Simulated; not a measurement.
# A ladder of settings on 1T-MgBr2 antidot lattice, bare edges (29 atoms)

Aim: see how far forces and energy of 1T-MgBr2 antidot lattice, bare edges (29 atoms) move when the settings change, and what each change costs. A setting counts as converged where the r.m.s. difference of forces stays under 1 % of the r.m.s. force.

Main program and level: unnamed code; Kohn-Sham DFT, PBE, PAW (set soft_2), plane waves.

This is a report of a sequence of runs, with most program output left out.

## 1. Starting point

The cell holds 29 atoms: 11 Mg and 18 Br. Its edges and angles: a = 11.460 Å, b = 13.233 Å, c = 15.000 Å, α = 90.0°, β = 90.0°, γ = 90.0°. It derives from MgBr2 (1T-MgBr2). 1T-MgBr2 (a = 3.82 Å), rectangular cell with x along the zigzag direction; 3 x 2 cells with a hole of radius 2.5 Å, 12 Å of vacuum; not relaxed, displaced by a Gaussian of 0.02 Å. Vacuum lies along c.

What the set-up can't give: Beside vacuum, support functions can miss their usual error bounds without a warning. The main run has no spin polarisation, so any moments at edges, vacancies or dangling bonds can't form in it. Sampling is at Γ alone, for a cell whose shortest periodic width is 11 Å.

## 2. Plane-wave single point

The first run fixes the reference, at a cutoff of 420 eV.

input.yaml

```yaml
crystal:
  lattice:
    - [11.46, 0.0, 0.0]
    - [0.0, 13.23287, 0.0]
    - [0.0, 0.0, 15.0]
  atoms:
    - { symbol: Mg, position: [0.00099, 0.99934, 0.49995] }
    - { symbol: Br, position: [0.00094, 0.16786, 0.60024] }
    - { symbol: Br, position: [0.16448, 0.0838, 0.39967] }
    - { symbol: Mg, position: [0.16464, 0.25159, 0.5013] }
    - { symbol: Br, position: [0.00092, 0.33548, 0.39893] }
    - { symbol: Mg, position: [0.00256, 0.49949, 0.50012] }
    - { symbol: Br, position: [0.99962, 0.66631, 0.60082] }
    - { symbol: Mg, position: [0.16444, 0.74913, 0.49952] }
[... 17 atom lines left out ...]
    - { symbol: Br, position: [0.83375, 0.58347, 0.40229] }
    - { symbol: Mg, position: [0.83251, 0.74827, 0.50076] }
    - { symbol: Br, position: [0.83309, 0.91723, 0.60049] }
    - { symbol: Br, position: [0.66481, 0.83273, 0.40166] }
kpoints:
  mp_grid: { grid: [1, 1, 1] }
hamiltonian:
  xc: pbe
scf:
  occupations: { method: gaussian, width: 0.05 }
output:
  forces: true
  populations: true
  dos:
    method: { smearing: { sigma: 0.15 } }
    de: 0.1
    projected: { site_lists: { Br: [Br], Mg: [Mg] } }
  eigenvalues: true
  write_density: true
  write_potential: true
  volumetric_format: npy
```

Run with:

```console
$ dft run input.yaml --threads 4 --pin off --max-ram 15872MiB --backend cpu --events-out ev --progress --plain --runs-dir out
```

The job ended after 17 s (4 threads of Arm Neoverse V1, shared host; peak memory 1.6 GiB; 65 s of CPU time).

The program notes that the exchange-correlation potential is rough where the density is thin.

The run gave:

```yaml
free_energy: -71293.3871 eV
free_energy_per_atom: -2458.3927 eV/atom
scf_cycles: 20
r_m_s_force_component: 0.1815 eV/Å
longest_force: 0.5458 eV/Å
fermi_energy: -0.07781 eV
levels_partly_filled_by_over_2_per_cent: 2
potential_in_mid_vacuum_over_the_fermi_level: 3.434 eV
potential_4p5_a_over_the_upper_face: 3.436 eV
potential_4p5_a_under_the_lower_face: 3.432 eV
spilling_of_the_projection: 0.01006
```

The r.m.s. force component of 0.18 eV/Å sets the scale for the differences below.

## 3. Accuracy high

The program's preset is set to high. The cutoff stays at 420 eV, so this doesn't test the plane-wave basis.

input.yaml, the sections that differ from step 2:

```yaml
output:
  forces: true
  populations: true
  dos:
    method: { smearing: { sigma: 0.08 } }
    de: 0.1
    projected: { site_lists: { Br: [Br], Mg: [Mg] } }
  eigenvalues: true
accuracy: high
# crystal, kpoints, hamiltonian, scf: as in step 2
```

Elapsed: 16 s, on 4 threads; peak memory 1.8 GiB.

Forces differ from the reference by 0.002 meV/Å r.m.s., 0.001 % of their size.

## 4. Support functions high

The cell is solved in localised support functions.

This step: Kohn-Sham DFT, PBE, PAW (set soft_2), localised support functions (high).

input.yaml, the sections that differ from step 3:

```yaml
scf:
  occupations: { method: gaussian, width: 0.05 }
  eigensolver: { kind: { support_functions: { accuracy: high } } }
  mixing: { beta: 0.4 }
  max_iter: 150
output:
  forces: true
  populations: true
  dos:
    method: { smearing: { sigma: 0.15 } }
    de: 0.1
    projected: { site_lists: { Br: [Br], Mg: [Mg] } }
# crystal, kpoints, hamiltonian: as in step 3
# accuracy: removed
```

Wall time 6.4 min (4 threads); peak memory 5.9 GiB.

The program notes that the band table was not solved further than the SCF left it and it switched symmetry off. Further notices: vacuum switching off with vacuum.

Keys that differ from the reference: support_functions.accuracy = "high", scf.max_iter = 150 and scf.mixing.beta = 0.4.

Forces differ from the reference by 0.25 meV/Å r.m.s., 0.14 % of their size, well within a tolerance of 1 %; the energy by -0.63 meV/atom. It took 6.4 min and 30 cycles; the reference's time can't be set against it, since the two runs asked for unlike analyses.

## 5. Own harder PAW set (680 eV)

The potentials are swapped, which tests an error that a higher cutoff doesn't remove. The valence count goes from 236 to 416 electrons, so the frozen core changes too. Besides, the cutoff goes from 420 to 680 eV.

This step: Kohn-Sham DFT, PBE, PAW (dft set), plane waves.

input.yaml, the sections that differ from step 4:

```yaml
hamiltonian:
  xc: pbe
  pseudopotentials: { kind: paw, source: dft }
scf:
  occupations: { method: gaussian, width: 0.05 }
output:
  forces: true
  populations: true
  dos:
    method: { smearing: { sigma: 0.08 } }
    de: 0.1
    projected: { site_lists: { Br: [Br], Mg: [Mg] } }
  eigenvalues: true
# crystal, kpoints: as in step 4
```

Run time: 55 s. Hardware: 4 threads; peak memory 3.8 GiB; 3.6 min of CPU time.

Keys that differ from the reference: hamiltonian.pseudopotentials.kind = "paw" and hamiltonian.pseudopotentials.source = "dft".

Forces differ from the reference by 0.53 meV/Å r.m.s., 0.29 % of their size. It took 55 s and 20 cycles; the reference's time can't be set against it, since the two runs asked for unlike analyses.

## 6. Isolated slab (cell lengthened by the program)

Periodic images along the normal couple through the vacuum; this run cuts them off.

This step: Kohn-Sham DFT, PBE, PAW (set soft_2), plane waves.

Edit input.yaml of step 5 so:

```diff
@@ -7,2 +7,3 @@
     [... the 29 atom lines of step 2 ...]
+  periodic: [true, true, false]
 kpoints:
@@ -11,3 +12,2 @@
   xc: pbe
-  pseudopotentials: { kind: paw, source: dft }
 scf:
@@ -22 +22,4 @@
   eigenvalues: true
+  write_density: true
+  write_potential: true
+  volumetric_format: npy
```

It took 36 s on 4 threads; peak memory 2.8 GiB; 2.3 min of CPU time.

The program notes that it set the height of the cell itself.

Forces differ from the reference by 0.23 meV/Å r.m.s., 0.13 % of their size. It took 2.1 times the reference's time (shared host, so rough).

Read from the output:

- free energy: -71293.3868 eV
- free energy per atom: -2458.3926 eV/atom
- SCF cycles: 19
- r.m.s. force component: 0.1816 eV/Å
- longest force: 0.546 eV/Å
- Fermi energy: -3.433 eV
- levels partly filled by over 2 per cent: 2
- potential 4.5 Å over the upper face: 3.44 eV
- potential 4.5 Å under the lower face: 3.426 eV
- spilling of the projection: 0.01006

Length of the force by element and coordination:

| element | coordination | atoms | mean length of the force (eV/Å) | spread | least | most |
| --- | --- | --- | --- | --- | --- | --- |
| Br | all | 18 | 0.287 | 0.106 | 0.0921 | 0.531 |
| Mg | all | 11 | 0.287 | 0.158 | 0.0484 | 0.546 |
| Mg | 4 | 6 | 0.397 | 0.11 | 0.239 | 0.546 |
| Mg | 6 | 5 | 0.154 | 0.089 | 0.0484 | 0.307 |

Löwdin charges by element and coordination (they lack the spilled electrons, 0.082 e an atom on average):

| element | coordination | atoms | mean charge (e) | spread | least | most |
| --- | --- | --- | --- | --- | --- | --- |
| Br | all | 18 | -0.627 | 0.0118 | -0.641 | -0.608 |
| Mg | all | 11 | 1.24 | 0.156 | 1.05 | 1.41 |
| Mg | 4 | 6 | 1.10 | 0.0462 | 1.05 | 1.18 |
| Mg | 6 | 5 | 1.41 | 0.0014 | 1.41 | 1.41 |

States in the cell by windows of 1 eV, zero at the Fermi level; the larger projections on atomic orbitals stand beside the total:

| from (eV) | to (eV) | total | Br p | Mg s |
| --- | --- | --- | --- | --- |
| -14 | -8 | 0.0 | 0.0 | 0.0 |
| -8 | -7 | 3.2 | 2.5 | 0.6 |
| -7 | -6 | 29.7 | 25.5 | 3.1 |
| -6 | -5 | 28.5 | 27.5 | 0.4 |
| -5 | -4 | 45.2 | 44.5 | 0.1 |
| -4 | -3 | 1.4 | 1.4 | 0.0 |
| -3 | -1 | 0.0 | 0.0 | 0.0 |
| -1 | 0 | 4.5 | 0.8 | 2.7 |
| 0 | 1 | 5.5 | 0.9 | 3.3 |
| 1 | 2 | 8.6 | 1.0 | 3.4 |
| 2 | 3 | 19.4 | 1.6 | 4.2 |

The curve was stored every 0.100 eV, coarse against its broadening of 0.08 eV, so these counts are rough.

Between -26 and -14 eV lie 36 more states.

The stored curve holds about 149 of the 236 electrons; the rest, give or take the few that broadening carries across the Fermi level, lie in deeper levels below its range.

The levels nearest the highest filled one (over half full), pooled over k-points and spins:

| level less the highest filled one (eV) | occupation |
| --- | --- |
| -4.22 | 2 |
| -4.13 | 2 |
| -4.09 | 2 |
| -3.92 | 2 |
| -0.823 | 2 |
| 0 | 1.65 |
| 0.0658 | 0.352 |
| 0.581 | 0 |
| 0.887 | 0 |
| 1.23 | 0 |
| 1.59 | 0 |
| 1.66 | 0 |

Planar average of the electrostatic potential energy along the normal, with the Fermi level as zero, after a running mean with a triangular window 4 Å wide at its base:

| height (Å) | potential energy (eV) |
| --- | --- |
| 0.0 | 3.43 |
| 0.9 | 3.43 |
| 1.6 | 3.43 |
| 2.5 | 3.42 |
| 3.4 | 3.25 |
| 4.2 | 2.22 |
| 5.1 | -0.56 |
| 6.0 | -3.95 |
| 6.7 | -5.34 |
| 7.6 | -5.90 |
| 8.5 | -5.01 |
| 9.4 | -2.53 |
| 10.2 | 0.34 |
| 11.1 | 2.73 |
| 12.0 | 3.39 |
| 12.7 | 3.43 |
| 13.6 | 3.44 |
| 14.5 | 3.44 |
| 15.3 | 3.44 |
| 16.2 | 3.44 |
| 17.1 | 3.44 |
| 17.8 | 3.44 |
| 18.7 | 3.44 |
| 19.6 | 3.44 |
| 20.3 | 3.44 |
| 21.2 | 3.44 |
| 22.1 | 3.44 |
| 23.0 | 3.43 |
| 23.8 | 3.43 |
| 24.7 | 3.43 |
| 25.6 | 3.43 |
| 26.3 | 3.43 |
| 27.2 | 3.43 |
| 28.1 | 3.43 |
| 28.9 | 3.43 |
| 29.8 | 3.43 |

## 7. Cutoff 350 eV

The basis is cut, and this run measures the price in accuracy. It goes from 420 to 350 eV.

input.yaml, the sections that differ from step 6:

```yaml
crystal:
  lattice:
    - [11.46, 0.0, 0.0]
    - [0.0, 13.23287, 0.0]
    - [0.0, 0.0, 15.0]
  atoms:
    [... the 29 atom lines of step 2 ...]
output:
  forces: true
  populations: intrinsic
  dos:
    method: { smearing: { sigma: 0.15 } }
    de: 0.1
    projected: { site_lists: { Br: [Br], Mg: [Mg] } }
  eigenvalues: true
basis:
  ecutwfc: "350 eV"
# kpoints, hamiltonian, scf: as in step 6
```

Wall time 12 s (4 threads); peak memory 1.2 GiB.

The program notes that the cutoff lies under the one recommended for these potentials.

Forces differ from the reference by 0.26 meV/Å r.m.s., 0.14 % of their size, well within a tolerance of 1 %; the energy by +1.2 meV/atom.

## 8. Functional r2SCAN (500 eV)

The meta-GGA r2SCAN uses the kinetic energy density as well as the density and its gradient. Besides, the cutoff goes from 420 to 500 eV.

This step: Kohn-Sham DFT, r2SCAN, PAW (set soft_2), plane waves.

Edit input.yaml of step 7 so:

```diff
@@ -10,3 +10,3 @@
 hamiltonian:
-  xc: pbe
+  xc: r2scan
 scf:
@@ -15,3 +15,3 @@
   forces: true
-  populations: intrinsic
+  populations: true
   dos:
@@ -21,3 +21 @@
   eigenvalues: true
-basis:
-  ecutwfc: "350 eV"
```

It took 87 s on 4 threads; peak memory 5.6 GiB; 5.7 min of CPU time.

Forces differ from the reference by 64 meV/Å r.m.s., 35 % of their size. It took 87 s and 21 cycles; the reference's time can't be set against it, since the two runs asked for unlike analyses.

## 9. Cost against change

Differences are against the plane-wave reference (Kohn-Sham DFT, PBE, PAW (set soft_2), plane waves), whose r.m.s. force component is 0.182 eV/Å. Energies are set beside the reference only for runs with its functional, potentials and electron count. Times are for 4 threads of Arm Neoverse V1, shared host. The reference's time includes grids, which some other runs skip.

| run | Δ force, r.m.s. (meV/Å) | share of r.m.s. force (%) | Δ energy (meV/atom) | cycles | time | host memory (GiB) |
| --- | --- | --- | --- | --- | --- | --- |
| reference | - | - | - | 20 | 17 s | 1.6 |
| accuracy high | 0.002 | 0.001 | 0 | 20 | 16 s | 1.8 |
| support functions high | 0.247 | 0.136 | -0.630 | 30 | 6.4 min | 5.9 |
| own harder PAW set (680 eV) | 0.529 | 0.291 | - | 20 | 55 s | 3.8 |
| isolated slab (cell lengthened by the program) | 0.233 | 0.128 | 0.0102 | 19 | 36 s | 2.8 |
| cutoff 350 eV | 0.257 | 0.142 | 1.17 | 20 | 12 s | 1.2 |
| functional r2SCAN (500 eV) | 64.2 | 35.4 | - | 21 | 87 s | 5.6 |

## 10. What the reference run shows

The comparisons rest on this run, so its electronic structure is set out here.

Neighbours are counted within 3.12 Å (Br-Mg).

Length of the force by element and coordination:

| element | coordination | atoms | mean length of the force (eV/Å) | spread | least | most |
| --- | --- | --- | --- | --- | --- | --- |
| Br | all | 18 | 0.287 | 0.106 | 0.092 | 0.531 |
| Mg | all | 11 | 0.286 | 0.158 | 0.0485 | 0.546 |
| Mg | 4 | 6 | 0.397 | 0.110 | 0.239 | 0.546 |
| Mg | 6 | 5 | 0.154 | 0.089 | 0.0485 | 0.307 |

Löwdin charges by element and coordination (they lack the spilled electrons, 0.082 e an atom on average):

| element | coordination | atoms | mean charge (e) | spread | least | most |
| --- | --- | --- | --- | --- | --- | --- |
| Br | all | 18 | -0.627 | 0.0118 | -0.641 | -0.608 |
| Mg | all | 11 | 1.24 | 0.156 | 1.05 | 1.41 |
| Mg | 4 | 6 | 1.10 | 0.0462 | 1.05 | 1.18 |
| Mg | 6 | 5 | 1.41 | 0.0014 | 1.41 | 1.41 |

States in the cell by windows of 1 eV, zero at the Fermi level; the larger projections on atomic orbitals stand beside the total:

| from (eV) | to (eV) | total | Br p | Mg s | Br s |
| --- | --- | --- | --- | --- | --- |
| -18 | -17 | 13.0 | 0.1 | 1.4 | 11.5 |
| -17 | -16 | 23.0 | 0.1 | 0.4 | 22.5 |
| -16 | -8 | 0.0 | 0.0 | 0.0 | 0.0 |
| -8 | -7 | 2.4 | 1.9 | 0.5 | 0.0 |
| -7 | -6 | 29.9 | 25.6 | 3.2 | 0.7 |
| -6 | -5 | 27.2 | 26.2 | 0.3 | 0.1 |
| -5 | -4 | 46.3 | 45.6 | 0.1 | 0.0 |
| -4 | -3 | 2.2 | 2.2 | 0.0 | 0.0 |
| -3 | -2 | 0.0 | 0.0 | 0.0 | 0.0 |
| -2 | -1 | 0.1 | 0.0 | 0.1 | 0.0 |
| -1 | 0 | 3.5 | 0.6 | 2.1 | 0.2 |
| 0 | 1 | 6.2 | 1.0 | 3.6 | 0.2 |
| 1 | 2 | 7.9 | 0.9 | 3.1 | 0.3 |
| 2 | 3 | 19.1 | 1.7 | 4.5 | 0.3 |

The stored curve holds about 148 of the 236 electrons; the rest, give or take the few that broadening carries across the Fermi level, lie in deeper levels below its range.

The levels nearest the highest filled one (over half full), pooled over k-points and spins:

| level less the highest filled one (eV) | occupation |
| --- | --- |
| -4.22 | 2 |
| -4.13 | 2 |
| -4.09 | 2 |
| -3.92 | 2 |
| -0.823 | 2 |
| 0 | 1.65 |
| 0.0657 | 0.353 |
| 0.581 | 0 |
| 0.887 | 0 |
| 1.23 | 0 |
| 1.59 | 0 |
| 1.65 | 0 |

Planar average of the electrostatic potential energy along the normal, with the Fermi level as zero, after a running mean with a triangular window 4 Å wide at its base:

| height (Å) | potential energy (eV) |
| --- | --- |
| 0.0 | 3.43 |
| 0.4 | 3.43 |
| 0.8 | 3.43 |
| 1.2 | 3.43 |
| 1.7 | 3.43 |
| 2.1 | 3.43 |
| 2.5 | 3.42 |
| 2.9 | 3.40 |
| 3.3 | 3.31 |
| 3.9 | 2.81 |
| 4.3 | 1.95 |
| 4.7 | 0.72 |
| 5.1 | -0.76 |
| 5.6 | -2.42 |
| 6.0 | -3.93 |
| 6.4 | -4.89 |
| 6.8 | -5.43 |
| 7.2 | -5.82 |
| 7.6 | -5.90 |
| 8.1 | -5.58 |
| 8.5 | -5.10 |
| 8.9 | -4.33 |
| 9.3 | -2.99 |
| 9.7 | -1.33 |
| 10.1 | 0.23 |
| 10.6 | 1.56 |
| 11.0 | 2.56 |
| 11.5 | 3.24 |
| 11.9 | 3.38 |
| 12.4 | 3.42 |
| 12.8 | 3.43 |
| 13.2 | 3.43 |
| 13.6 | 3.43 |
| 14.0 | 3.43 |
| 14.4 | 3.43 |
| 14.9 | 3.43 |

Valence density in the ab plane at fractional z = 0.499, with atoms of Mg within 0.2 Å of it. It is the smooth field of the valence electrons, not physical close to the nuclei.

Ten steps, logarithmic in the rise over the least value, from '_' (0 e/Å³) to '@' (20 e/Å³), each cell a mean:
```
%%**..__________..++%%%%==..__________..**%%##--____________--##
....______________..::....____....______......______....______..
________________________________________________________________
....________________......______________......________________..
....__..::--::..____....____..--==::____......____..----..____..
______--##@@%%--__________..==@@@@##::__________..**@@@@++..____
______::**%%##::____________--##%%++..__________..++%%%%==..____
..______......________________....________..______......________
________________________________________________________________
__________________________________________________........______
==::____________________________________::==--..__......____..--
@@##::________________________________::##@@%%==____________--%%
%%**::________________________________..**%%##--____________--##
....____________________________________......______....______..
____________________________________________________..__________
..______________________________________......________________..
..____..--==--..____________..--==::..__......____..----..______
______--##@@%%--____________--%%@@##::__________..**@@@@++..____
______::**%%**::____________--##%%**::__________..++%%%%==..____
..______......______....______......______..________....________
________________________________________________________________
________......________________....__________________....________
==::______..______..----..____....______::==--..____________..--
@@##::__________..++@@@@++..__________::##@@%%==____________==%%
```
Columns run along a (11.5 Å), rows up along b (13.2 Å). Atoms in or near the plane, at fractional coordinates: Mg at (0.00, 0.00), Mg at (0.16, 0.25), Mg at (0.00, 0.50), Mg at (0.16, 0.75), Mg at (0.33, 0.00), Mg at (0.50, 0.25), Mg at (0.50, 0.75), Mg at (0.67, 0.00), Mg at (0.83, 0.25), Mg at (0.67, 0.50), Mg at (0.83, 0.75).

Electrostatic potential energy in the ab plane at fractional z = 0.499, with atoms of Mg within 0.2 Å of it. With pseudopotentials it is smooth inside the atoms' cores, unlike the true potential.

Values in eV, 13 rows by 16 columns, each cell a mean:
```
-31  -6   0  -1 -14 -38 -13  -1   0  -6 -31 -22  -3   0  -3 -23
 -1   0   0   0   0  -1   0   0  -1   0  -1   0   0   0   0   0
  0  -6 -28 -17  -2   1  -3 -22 -28  -5   0  -1 -11 -30 -10  -1
  0 -10 -47 -30  -2   1  -3 -33 -42  -7   0  -2 -20 -52 -17  -1
  0   0  -2  -1   2   3   2  -1  -2   0   0   0  -2  -3  -1   0
-13  -3   2   3   4   4   4   3   2  -3 -14  -9  -1   0  -1  -9
-56 -10   1   3   4   4   4   3   1 -11 -56 -39  -4   0  -4 -39
 -7  -1   2   3   4   4   4   3   2  -1  -7  -5  -1   0  -1  -5
  0  -1  -6  -3   1   3   1  -3  -5  -1   0   0  -3  -6  -2   0
  0 -11 -56 -35  -3   1  -3 -37 -54 -10   0  -2 -23 -59 -20  -1
  0  -4 -16 -10  -1   1  -1 -11 -16  -4   0   0  -8 -20  -7   0
 -2   0   0   0   0  -2   0   0   0   0  -2  -1   0   0   0  -1
-41  -8   0  -1 -17 -44 -15  -1   0  -8 -42 -30  -3   0  -4 -30
```
Columns run along a (11.5 Å; values clipped at the 3rd and 97th percentile), rows up along b (13.2 Å). Atoms in or near the plane, at fractional coordinates: Mg at (0.00, 0.00), Mg at (0.16, 0.25), Mg at (0.00, 0.50), Mg at (0.16, 0.75), Mg at (0.33, 0.00), Mg at (0.50, 0.25), Mg at (0.50, 0.75), Mg at (0.67, 0.00), Mg at (0.83, 0.25), Mg at (0.67, 0.50), Mg at (0.83, 0.75).

Mean Löwdin charges: Br -0.63, Mg +1.24 e (they miss 1.0 % of the electrons, so they add up to more than the cell's charge). Within 0.4 eV of the Fermi level the largest share is Mg s (73 % of the projected weight). The potential stands 3.44 eV above the Fermi level over the upper face and 3.43 eV under the lower one, a reading of the work function, with no dipole correction.

(Continued in part 2 of 2.)

[Logs are printed without paths, hosts, clocks, repeated set-up lines and the standing remarks that a program may print on its own settings, such as how far it seeks lower states.]

[Hosts, paths, dates, database ids (printed as entryN), source tags and the programs' standing remarks are cut or masked in the printed files.]
